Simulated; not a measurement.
HfO2 (1T monolayer), computed twice by G0W0.

The cell holds 3 atoms: 1 Hf and 2 O. Its edges and angles: a = 3.252 Å, b = 3.252 Å, c = 27.100 Å, α = 90.0°, β = 90.0°, γ = 120.0°. Vacuum lies along c.

```xyz
3
Lattice="3.2525 0.0000 0.0000 -1.6262 2.8167 0.0000 0.0000 0.0000 27.1000" Properties=species:S:1:pos:R:3
Hf    0.0000    0.0000   13.5500
O     0.0000    1.8778   14.5200
O     1.6262    0.9389   12.5800
```

The structure was relaxed with PBE. The runs that relaxed it are not among those shown. Spin-orbit coupling is left out unless a run names it.

The first (start PBE, 3×3×1 mesh, 223 empty bands, screening to 54 eV, PAW set soft_1 files; 4 threads of Arm Neoverse V2, shared host) gave, on its mesh: starting gap 5.05 eV, G0W0 gap 7.50 eV, mean of 1 + 4πα/V (set by the cell height) 1.51, 8 s.

**Question.** The second changes mesh from 3×3×1 to 6×6×1 and frequency model from contour deformation to plasmon pole. What does it give?

It gave: starting gap 4.83 eV, G0W0 gap 7.53 eV, mean of 1 + 4πα/V (set by the cell height) 1.46, 34 s. The G0W0 gap moves by +0.03 eV, −0.22 eV from the start and +0.25 eV from the correction. Σc changes by −0.11 eV at the valence top and +0.27 eV at the conduction bottom, and Σx − Vxc between them by −0.12 eV.

Limits: not at the basis limit; coarse mesh for a sheet; no spin-orbit coupling.

[Paths, hosts, dates, memory and timing lines, banners, echoed tables and standing remarks are left out of the program output.]

[Logs are printed without paths, hosts, clocks, repeated set-up lines and the standing remarks that a program may print on its own settings, such as how far it seeks lower states.]

[Runs of the session that timed out or met a known fault of the program may be left out.]

[Cells called generated may have been cut or substituted from an entry of the Crystallography Open Database or the Materials Project.]

[Hosts, paths, dates, database ids (printed as entryN), source tags and the programs' standing remarks are cut or masked in the printed files.]
